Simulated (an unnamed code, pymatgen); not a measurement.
# Indexing a powder pattern

The list is the powder pattern of one crystalline phase, taken with Cu Kα1 X-rays, λ = 1.54056 Å. It contains Br, Sc and Li.

Simulated with pymatgen: kinematic powder X-ray diffraction, neutral independent atoms without anomalous dispersion, Lorentz-polarisation factor of an unpolarised beam without monochromator; no thermal factor. In this Laue class inequivalent planes fall at the same angle; a line is named by one strong member, which may differ between radiations. Listed are lines of intensity 1 or more between 0° and 40°.

```csv
2θ (°),I
15.437,2.4
16.233,4.3
20.231,1.6
25.547,100.0
27.379,1.9
28.764,24.2
31.164,10.1
33.202,3.5
```

**Task.** Index the lines, give the cell and say what the absences tell of the space group.

A cell with tetragonal axes accounts for every line: 1/d² = (h² + k²)/a² + l²/c². Least squares over the listed lines gives 1/a² = 0.025995 and 1/c² = 0.007600 Å⁻².

| 2θ (°) | 1/d² obs | hkl | 1/d² calc |
| --- | --- | --- | --- |
| 15.437 | 0.03040 | 002 | 0.03040 |
| 16.233 | 0.03360 | 101 | 0.03360 |
| 20.231 | 0.05199 | 110 | 0.05199 |
| 25.547 | 0.08239 | 112 | 0.08239 |
| 27.379 | 0.09440 | 103 | 0.09440 |
| 28.764 | 0.10398 | 200 | 0.10398 |
| 31.164 | 0.12161 | 004 | 0.12161 |
| 33.202 | 0.13757 | 211 | 0.13757 |

Cell: a = 6.2024 Å, c = 11.4704 Å; volume 441.3 Å³.

All indices obey h+k+l=2n, so the lattice is body-centred (I). The space group sets no further condition on zones or rows. Absences alone leave I4, I-4, I4/m, I422, I4mm, I-4m2, I-42m and I4/mmm; intensities must choose among them.

The lines alone don't give the cell's content. In the model, 2 formula units of Li2ScBr4 fill the cell, 31.5 Å³ a site, density 2.85 g/cm³.

Structure used (Li2ScBr4, I-4 (no. 82)):

| site | atom | x | y | z |
| --- | --- | --- | --- | --- |
| 8g | Br | 0.2670 | 0.2438 | 0.1226 |
| 2a | Sc | 0 | 0 | 0 |
| 2d | Li | 1/2 | 0 | 1/4 |
| 2b | Li | 1/2 | 1/2 | 0 |

The structure is made up (other elements in a known structure type) and was relaxed with DFT (PBE) in that symmetry; it need not be stable.

Wall times of the underlying runs (Li2ScBr4), all on 4 threads of Intel Xeon 6975P-C (Granite Rapids), shared host:

| program | run | level | atoms | k-mesh | cutoff | wall time |
| --- | --- | --- | --- | --- | --- | --- |
| pymatgen | X-ray powder pattern | – | – | – | – | 0.97 s |
| unnamed code | cell relaxation | PBE | 7 | 6×6×6 | 420 eV | 17 s |

[Logs are printed without paths, hosts, clocks, repeated set-up lines and the standing remarks that a program may print on its own settings, such as how far it seeks lower states.]

[A formula made up here can match a known compound.]
